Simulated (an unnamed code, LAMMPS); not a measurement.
# Molecular dynamics of liquid Li2CO3 at 1100 K (114 atoms), part 2 of 3

Wanted: a short trajectory of liquid Li2CO3 at 1100 K (114 atoms) with its pair distributions.

unnamed code; Kohn-Sham DFT, r2SCAN, PAW (set soft_2), plane waves.

The cell: 19 C, 57 O and 38 Li. The network of bonds at the start is that of the classical potential that made the cell. The Brillouin zone is sampled at Γ only, in a cell whose shortest periodic width is 11 Å.

So far. Step 3 (Single point at the start): Neighbours are counted within 2.58 Å (O-Li), 1.73 Å (O-C).

## Step 4: Dynamics started at 1100 K

Without a thermostat the total energy must stay constant, which tests forces and time step. The time step is 1.0 fs.

Contents of input.yaml:

```yaml
crystal:
  lattice:
    - [10.9164, 0.0, 0.0]
    - [0.0, 10.9164, 0.0]
    - [0.0, 0.0, 10.9164]
  atoms:
    [... the 114 atom lines of step 3 ...]
kpoints:
  mp_grid: { grid: [1, 1, 1] }
hamiltonian:
  xc: r2scan
scf:
  occupations: { method: fermi_dirac, width: 0.025 }
output:
  forces: true
  stress: true
md:
  timestep: 1.0
  n_steps: 100
  ensemble: nve
  temperature: 1100
  initial_velocities: maxwell_boltzmann
  seed: 83
```

Started as:

```bash
dft run input.yaml --threads 4 --pin off --max-ram 8192MiB --backend cpu --events-out ev --progress --plain --runs-dir out
```

Numbers of over 12 decimals in the logs are rounded to 6 here.

What it wrote:

```text
Warning: md: disabling space-group detection — thermal motion breaks the input geometry's symmetry, so no spatial operation reduces the k-mesh or symmetrises the density; time reversal is kept, so that k and −k are solved as one point where they differ and the mesh holds both, and exact exchange and, on two spinor components, a DFT+U term hold to it where the run has them: [...]
Warning: output.stress: scf.convergence.dr2_threshold = 1e-7 eV (the SCF's general default) is looser than the 1.08e-8 eV advised for a printed stress (1e-10 eV for each atom of the cell: 114, of which 108 are counted). What an SCF threshold leaves in a stress goes as its square root, and in the free energy as the threshold itself, and one threshold admits the most on a small cell: [...]
[...]
Crystal: 114 atoms, lattice volume = 1300.883 Å³
Basis set: ecut = 500 eV, 33059 PW (Γ), exchange–correlation on 320×320×320 points (64 copies of the dense FFT grid, shifted against one another)
Bands: 380, of which v1, the nominal top of the filled ones, is band 266 counted from 1 (265 counted from 0)
Symmetry: 1 space group operations
k-points: 1
[...]
SCF iter   1: F=—  HF=-45027.068610 eV  |F-HF|=—  |Δ(HF+E_count)|=         —  Δρ=9.78e-3  dr2=1.28e0  dr2_τ=1.18e1  ethr=1.77e-3  ⟨swp⟩=6.0  Hψ=1617  notcnv=0  defer=56
[...]
SCF iter  11: F=-45028.983797 eV  HF=-45028.983797 eV  |F-HF|=1.13e-8  |Δ(HF+E_count)|=   2.45e-8  Δρ=7.43e-7  dr2=8.25e-9  dr2_τ=7.82e-10  ethr=1.88e-11  ⟨swp⟩=4.0  Hψ=977  notcnv=0
SCF 1 converged in 11 iterations: F = -45028.983797 eV  dr2 = 8.25e-9
[...]
md step     0: t =     0.00 fs  T =  1100.0 K  F+E_penalty+E_count = -45028.98379745 eV  E_kin = 16.067018 eV  conserved = -45012.91677958 eV  P_inst = 6.2263 GPa  (11 SCF iters)
[... from here on, the SCF cycles and remarks between the steps are left out ...]
md step     1: t =     1.00 fs  T =  1167.1 K  F+E_penalty+E_count = -45029.98421228 eV  E_kin = 17.047253 eV  conserved = -45012.93695941 eV  P_inst = 5.9314 GPa  (9 SCF iters)
md step     2: t =     2.00 fs  T =  1271.0 K  F+E_penalty+E_count = -45031.52498862 eV  E_kin = 18.565043 eV  conserved = -45012.95994578 eV  P_inst = 5.3006 GPa  (9 SCF iters)
md step     3: t =     3.00 fs  T =  1386.7 K  F+E_penalty+E_count = -45033.23259877 eV  E_kin = 20.255305 eV  conserved = -45012.97729382 eV  P_inst = 4.4224 GPa  (10 SCF iters)
md step     4: t =     4.00 fs  T =  1493.8 K  F+E_penalty+E_count = -45034.80599498 eV  E_kin = 21.819177 eV  conserved = -45012.98681803 eV  P_inst = 3.3795 GPa  (10 SCF iters)
md step     5: t =     5.00 fs  T =  1579.4 K  F+E_penalty+E_count = -45036.05965546 eV  E_kin = 23.069691 eV  conserved = -45012.98996488 eV  P_inst = 2.2360 GPa  (7 SCF iters)
md step     6: t =     6.00 fs  T =  1637.6 K  F+E_penalty+E_count = -45036.90838882 eV  E_kin = 23.919364 eV  conserved = -45012.98902516 eV  P_inst = 1.0365 GPa  (5 SCF iters)
md step     7: t =     7.00 fs  T =  1667.0 K  F+E_penalty+E_count = -45037.33492251 eV  E_kin = 24.348870 eV  conserved = -45012.98605208 eV  P_inst = -0.1892 GPa  (5 SCF iters)
md step     8: t =     8.00 fs  T =  1668.9 K  F+E_penalty+E_count = -45037.35888091 eV  E_kin = 24.376261 eV  conserved = -45012.98262015 eV  P_inst = -1.4186 GPa  (5 SCF iters)
md step     9: t =     9.00 fs  T =  1645.4 K  F+E_penalty+E_count = -45037.01327362 eV  E_kin = 24.033941 eV  conserved = -45012.97933288 eV  P_inst = -2.6298 GPa  (5 SCF iters)
md step    10: t =    10.00 fs  T =  1599.3 K  F+E_penalty+E_count = -45036.33554854 eV  E_kin = 23.359921 eV  conserved = -45012.97562771 eV  P_inst = -3.7965 GPa  (9 SCF iters)
md step    11: t =    11.00 fs  T =  1533.9 K  F+E_penalty+E_count = -45035.37488405 eV  E_kin = 22.404371 eV  conserved = -45012.97051337 eV  P_inst = -4.8879 GPa  (5 SCF iters)
md step    12: t =    12.00 fs  T =  1454.3 K  F+E_penalty+E_count = -45034.20526813 eV  E_kin = 21.241749 eV  conserved = -45012.96351880 eV  P_inst = -5.8704 GPa  (5 SCF iters)
md step    13: t =    13.00 fs  T =  1367.7 K  F+E_penalty+E_count = -45032.93148732 eV  E_kin = 19.976525 eV  conserved = -45012.95496240 eV  P_inst = -6.7115 GPa  (4 SCF iters)
md step    14: t =    14.00 fs  T =  1282.9 K  F+E_penalty+E_count = -45031.68383666 eV  E_kin = 18.738102 eV  conserved = -45012.94573424 eV  P_inst = -7.3825 GPa  (5 SCF iters)
md step    15: t =    15.00 fs  T =  1209.5 K  F+E_penalty+E_count = -45030.60411201 eV  E_kin = 17.667054 eV  conserved = -45012.93705753 eV  P_inst = -7.8607 GPa  (5 SCF iters)
md step    16: t =    16.00 fs  T =  1156.8 K  F+E_penalty+E_count = -45029.82655694 eV  E_kin = 16.896276 eV  conserved = -45012.93028063 eV  P_inst = -8.1297 GPa  (4 SCF iters)
md step    17: t =    17.00 fs  T =  1131.7 K  F+E_penalty+E_count = -45029.45727959 eV  E_kin = 16.530669 eV  conserved = -45012.92661036 eV  P_inst = -8.1779 GPa  (4 SCF iters)
md step    18: t =    18.00 fs  T =  1138.5 K  F+E_penalty+E_count = -45029.55624959 eV  E_kin = 16.629541 eV  conserved = -45012.92670860 eV  P_inst = -7.9972 GPa  (5 SCF iters)
md step    19: t =    19.00 fs  T =  1177.4 K  F+E_penalty+E_count = -45030.12749851 eV  E_kin = 17.197127 eV  conserved = -45012.93037148 eV  P_inst = -7.5815 GPa  (5 SCF iters)
md step    20: t =    20.00 fs  T =  1245.0 K  F+E_penalty+E_count = -45031.12222602 eV  E_kin = 18.185663 eV  conserved = -45012.93656262 eV  P_inst = -6.9283 GPa  (9 SCF iters)
md step    21: t =    21.00 fs  T =  1335.7 K  F+E_penalty+E_count = -45032.45357477 eV  E_kin = 19.509278 eV  conserved = -45012.94429671 eV  P_inst = -6.0407 GPa  (5 SCF iters)
md step    22: t =    22.00 fs  T =  1441.5 K  F+E_penalty+E_count = -45034.00982475 eV  E_kin = 21.055800 eV  conserved = -45012.95402483 eV  P_inst = -4.9294 GPa  (5 SCF iters)
md step    23: t =    23.00 fs  T =  1552.8 K  F+E_penalty+E_count = -45035.64772799 eV  E_kin = 22.680239 eV  conserved = -45012.96748866 eV  P_inst = -3.6132 GPa  (5 SCF iters)
[...]
md step    93: t =    93.00 fs  T =  1344.2 K  F+E_penalty+E_count = -45032.58439407 eV  E_kin = 19.633636 eV  conserved = -45012.95075808 eV  P_inst = 7.3747 GPa  (5 SCF iters)
md step    94: t =    94.00 fs  T =  1258.6 K  F+E_penalty+E_count = -45031.31913712 eV  E_kin = 18.383837 eV  conserved = -45012.93530055 eV  P_inst = 7.8593 GPa  (5 SCF iters)
md step    95: t =    95.00 fs  T =  1211.3 K  F+E_penalty+E_count = -45030.61842943 eV  E_kin = 17.692626 eV  conserved = -45012.92580317 eV  P_inst = 8.0061 GPa  (5 SCF iters)
md step    96: t =    96.00 fs  T =  1211.8 K  F+E_penalty+E_count = -45030.62981661 eV  E_kin = 17.700156 eV  conserved = -45012.92966040 eV  P_inst = 7.8018 GPa  (5 SCF iters)
md step    97: t =    97.00 fs  T =  1255.5 K  F+E_penalty+E_count = -45031.28666240 eV  E_kin = 18.338559 eV  conserved = -45012.94810296 eV  P_inst = 7.2818 GPa  (6 SCF iters)
md step    98: t =    98.00 fs  T =  1323.4 K  F+E_penalty+E_count = -45032.30005762 eV  E_kin = 19.330257 eV  conserved = -45012.96980091 eV  P_inst = 6.5276 GPa  (5 SCF iters)
md step    99: t =    99.00 fs  T =  1392.5 K  F+E_penalty+E_count = -45033.32162516 eV  E_kin = 20.338917 eV  conserved = -45012.98270854 eV  P_inst = 5.6357 GPa  (5 SCF iters)
md step   100: t =   100.00 fs  T =  1447.2 K  F+E_penalty+E_count = -45034.12303400 eV  E_kin = 21.138971 eV  conserved = -45012.98406340 eV  P_inst = 4.6839 GPa  (10 SCF iters)
[...]
SCF iter   2: F=-45034.123034 eV  HF=-45034.123034 eV  |F-HF|=6.09e-9  |Δ(HF+E_count)|=   3.11e-9  Δρ=4.52e-7  dr2=4.94e-9  dr2_τ=7.64e-10  ethr=4.67e-12  ⟨swp⟩=4.0  Hψ=874  notcnv=0
SCF 102 converged in 2 iterations: F = -45034.123034 eV  dr2 = 4.94e-9
SCF converged after 2 iterations
Free energy (F): -45034.123034 eV
[...]
Internal energy: -45034.123034 eV  (E = F + TS)
E sigma→0 (E₀):  -45034.123034 eV
Fermi energy:    3.188752 eV
[...]
--- Forces (eV/Å), atoms counted from 1 ---
  atom   1  C      2.15712991    -5.39302950    -1.83342912
  atom   2  O     -1.94054115     0.57543542    -0.11366931
  atom   3  O      1.69501865     6.98321643    -0.25118101
  atom   4  O     -2.81413606    -2.84558225    -0.80686457
  atom   5  C      2.14579199    -1.15566676     0.06087698
  atom   6  O      1.59639194    -0.74328678    -1.36274406
  atom   7  O     -3.76142726     1.12625398     1.12825689
  atom   8  O     -1.15921832    -0.46332360     0.21231346
  atom   9  C     -0.89333001     0.54170257     1.31477052
  atom  10  O      1.00913402     0.12929629     0.45674974
  atom  11  O     -0.08686124     0.02769680    -0.06563831
  atom  12  O     -2.31468470    -1.22187095    -1.54056145
  atom  13  C      1.27381630     0.94201791     1.31708153
  atom  14  O     -0.74411704     0.25848431    -1.56499803
[...]
atom 113  Li    -0.12449586    -0.21660915    -1.27233652
  atom 114  Li     0.59753436    -0.08783597    -0.40249298
  max |Σ_I F_I| component: 2.60e-4 eV/Å
--- Stress (GPa, compression-positive) ---
        1.976290      -2.275942      -0.782714
       -2.275938       1.789586      -0.231246
       -0.782717      -0.231239       5.032858
  P = ⅓ Tr σ = 2.9329 GPa (29.329 kbar)
--- MD trajectory: 100 steps, t = 0.0 → 100.0 fs ---
  final state: T = 1447.2 K   F+E_penalty+E_count = -45034.12303400 eV   E_kin = 21.138971 eV
  conserved energy: peak-to-peak 9.463e-2 eV (8.301e-4 eV/atom) over 100.0 fs
```

Wall time 45 min (4 threads of Arm Neoverse V1, shared host); peak memory 3.3 GiB; 2.9 h of CPU time.

The program notes that the SCF threshold is loose for the stress and it switched symmetry off.

The trajectory, sampled:

| time (fs) | T (K) | potential (meV/atom) | conserved (meV/atom) |
| --- | --- | --- | --- |
| 0.0 | 1100 | 0.0 | 0.00 |
| 7.0 | 1667 | -73.3 | -0.61 |
| 13.0 | 1368 | -34.6 | -0.33 |
| 20.0 | 1245 | -18.8 | -0.17 |
| 27.0 | 1764 | -85.9 | -0.81 |
| 33.0 | 1529 | -55.4 | -0.40 |
| 40.0 | 1398 | -38.5 | -0.33 |
| 47.0 | 1345 | -31.7 | -0.37 |
| 53.0 | 1401 | -39.0 | -0.40 |
| 60.0 | 1378 | -35.9 | -0.37 |
| 67.0 | 1591 | -63.4 | -0.44 |
| 73.0 | 1505 | -52.3 | -0.41 |
| 80.0 | 1212 | -14.5 | -0.20 |
| 87.0 | 1685 | -75.6 | -0.65 |
| 93.0 | 1344 | -31.6 | -0.30 |
| 100.0 | 1447 | -45.1 | -0.59 |

Mean square displacement from the first frame to the last: C 0.23 Å², O 0.55 Å², Li 0.56 Å².

Mean square displacement against time lag:

| time lag (fs) | C (Å²) | Li (Å²) | O (Å²) |
| --- | --- | --- | --- |
| 1.0 | 3.8e-4 | 4.1e-4 | 2.3e-4 |
| 3.0 | 0.00336 | 0.00370 | 0.00207 |
| 5.0 | 0.00895 | 0.0102 | 0.00562 |
| 7.0 | 0.0165 | 0.0199 | 0.0106 |
| 9.0 | 0.0250 | 0.0325 | 0.0167 |
| 11.0 | 0.0336 | 0.0478 | 0.0236 |
| 13.0 | 0.0415 | 0.0655 | 0.0309 |
| 15.0 | 0.0480 | 0.0854 | 0.0383 |
| 17.0 | 0.0526 | 0.107 | 0.0456 |
| 19.0 | 0.0555 | 0.130 | 0.0527 |
| 21.0 | 0.0568 | 0.155 | 0.0596 |
| 23.0 | 0.0569 | 0.180 | 0.0666 |
| 25.0 | 0.0564 | 0.206 | 0.0737 |
| 27.0 | 0.0557 | 0.232 | 0.0812 |
| 29.0 | 0.0551 | 0.258 | 0.0892 |
| 31.0 | 0.0547 | 0.283 | 0.0980 |
| 33.0 | 0.0547 | 0.308 | 0.107 |
| 35.0 | 0.0552 | 0.331 | 0.118 |
| 37.0 | 0.0563 | 0.354 | 0.129 |
| 39.0 | 0.0585 | 0.374 | 0.141 |
| 41.0 | 0.0619 | 0.393 | 0.153 |
| 43.0 | 0.0671 | 0.411 | 0.166 |
| 45.0 | 0.0741 | 0.426 | 0.179 |
| 47.0 | 0.0830 | 0.440 | 0.192 |
| 50.0 | 0.0989 | 0.457 | 0.211 |

Over the second half of 100 fs the temperature averages 1431 K with swings of 151 K r.m.s. The conserved energy stays within 0.83 meV/atom, peak to peak. From first frame to last Li has the largest mean square displacement, 0.56 Å² at the end; the farthest move is 1.54 Å. The mean temperature of 1431 K lies well off the 1100 K of the input: without a thermostat, the energy that the start releases heats the cell. The count of bonds goes from 217 in the first frame to 207 in the last, by one set of cutoffs: 40 pairs passed out of them and 30 came within. The run spans 0.10 ps, too short for its means to be equilibrium values.

## Step 5: Distances and neighbours late in the run

The g(r) is a mean over the second half; what follows it is taken at the last frame.

Bonds before and after, by the cutoffs listed below:

| pair | bonds before | bonds after | mean before (Å) | mean after (Å) | spread before (Å) | spread after (Å) |
| --- | --- | --- | --- | --- | --- | --- |
| O-Li | 160 | 150 | 2.154 | 2.075 | 0.195 | 0.250 |
| O-C | 57 | 57 | 1.265 | 1.284 | 0.051 | 0.048 |

Density 1.79 g/cm³, 11.41 Å³ an atom.

Mean of 14 frames. Pair distribution functions g(r), in bins of 0.2 Å:

| r (Å) | total | O-O | O-Li | O-C | Li-Li | Li-C | C-C |
| --- | --- | --- | --- | --- | --- | --- | --- |
| 1.10 | 0.08 | 0.00 | 0.00 | 0.47 | 0.00 | 0.00 | 0.00 |
| 1.30 | 2.47 | 0.00 | 0.00 | 14.85 | 0.00 | 0.00 | 0.00 |
| 1.50 | 0.16 | 0.00 | 0.03 | 0.90 | 0.00 | 0.00 | 0.00 |
| 1.70 | 0.40 | 0.00 | 1.21 | 0.00 | 0.00 | 0.00 | 0.00 |
| 1.90 | 1.00 | 0.01 | 2.96 | 0.00 | 0.00 | 0.04 | 0.00 |
| 2.10 | 1.18 | 1.37 | 2.37 | 0.00 | 0.06 | 0.36 | 0.00 |
| 2.30 | 1.14 | 2.09 | 1.25 | 0.00 | 0.37 | 1.43 | 0.00 |
| 2.50 | 0.63 | 0.26 | 0.82 | 0.01 | 0.85 | 1.80 | 0.00 |
| 2.70 | 0.74 | 0.47 | 0.56 | 0.06 | 1.24 | 2.56 | 0.05 |
| 2.90 | 1.00 | 1.10 | 0.66 | 0.23 | 1.33 | 2.81 | 0.12 |
| 3.10 | 1.04 | 1.20 | 0.81 | 0.59 | 1.37 | 1.95 | 0.17 |
| 3.30 | 0.95 | 1.21 | 0.81 | 0.83 | 1.22 | 0.82 | 0.22 |
| 3.50 | 1.08 | 1.04 | 1.03 | 1.27 | 1.25 | 0.86 | 0.87 |
| 3.70 | 1.07 | 1.15 | 1.21 | 1.20 | 0.89 | 0.49 | 0.86 |
| 3.90 | 1.06 | 1.01 | 1.16 | 1.59 | 0.77 | 0.46 | 0.85 |
| 4.10 | 1.08 | 0.85 | 1.10 | 1.76 | 0.98 | 0.65 | 1.26 |
| 4.30 | 1.04 | 0.89 | 1.03 | 1.25 | 1.04 | 0.73 | 2.20 |
| 4.50 | 0.96 | 0.97 | 0.91 | 1.11 | 0.81 | 0.72 | 2.01 |
| 4.70 | 0.97 | 1.00 | 0.96 | 1.04 | 0.83 | 0.81 | 1.75 |
| 4.90 | 1.01 | 1.21 | 0.92 | 0.86 | 1.06 | 0.85 | 1.66 |
| 5.10 | 1.06 | 1.23 | 0.90 | 0.95 | 1.14 | 1.12 | 1.57 |
| 5.30 | 0.98 | 0.99 | 0.91 | 0.90 | 1.08 | 1.13 | 1.12 |

Bonds by pair of elements; cutoffs follow the first minimum of g(r), held within bounds set by covalent radii, and pairs that aren't listed don't count as bonded:

| pair A-B | cutoff (Å) | bonds | mean length (Å) | spread (Å) | shortest (Å) | B about A | A about B |
| --- | --- | --- | --- | --- | --- | --- | --- |
| O-Li | 2.58 | 150 | 2.08 | 0.25 | 1.60 | 2.63 | 3.95 |
| O-C | 1.73 | 57 | 1.28 | 0.048 | 1.20 | 1 | 3 |

How many atoms have how many bonded neighbours:

| element | mean | 2 | 3 | 4 | 5 | 6 |
| --- | --- | --- | --- | --- | --- | --- |
| C | 3 | 0 | 19 | 0 | 0 | 0 |
| Li | 3.95 | 2 | 6 | 23 | 6 | 1 |
| O | 3.63 | 3 | 21 | 27 | 6 | 0 |

Bond angles (no mean is given where the spread exceeds 20°):

| angle | count | mean (°) | spread (°) |
| --- | --- | --- | --- |
| O-Li-O | 233 | - | - |
| C-O-Li | 150 | - | - |
| Li-O-Li | 138 | - | - |
| O-C-O | 57 | 119 | 5.4 |

Bond length by coordination (bonds to H left out):

| element | coordination | atoms | mean bond length (Å) |
| --- | --- | --- | --- |
| Li | 2 | 2 | 2.12 |
| Li | 3 | 6 | 1.99 |
| Li | 4 | 23 | 2.07 |
| Li | 5 | 6 | 2.12 |
| Li | 6 | 1 | 2.14 |
| O | 2 | 3 | 1.57 |
| O | 3 | 21 | 1.79 |
| O | 4 | 27 | 1.87 |
| O | 5 | 6 | 2.00 |

For some of the pairs, g(r) has its first main peak near 2.2 Å (O-O), 1.9 Å (O-Li), 1.3 Å (O-C) and 2.8 Å (Li-C). With the cutoffs above, all C atoms have 3, 61 % of Li atoms have 4 and 47 % of O atoms have 4 bonded neighbours.

(Part 2 of 3 ends here.)

[Logs are printed without paths, hosts, clocks, repeated set-up lines and the standing remarks that a program may print on its own settings, such as how far it seeks lower states.]

[Hosts, paths, dates, database ids (printed as entryN), source tags and the programs' standing remarks are cut or masked in the printed files.]
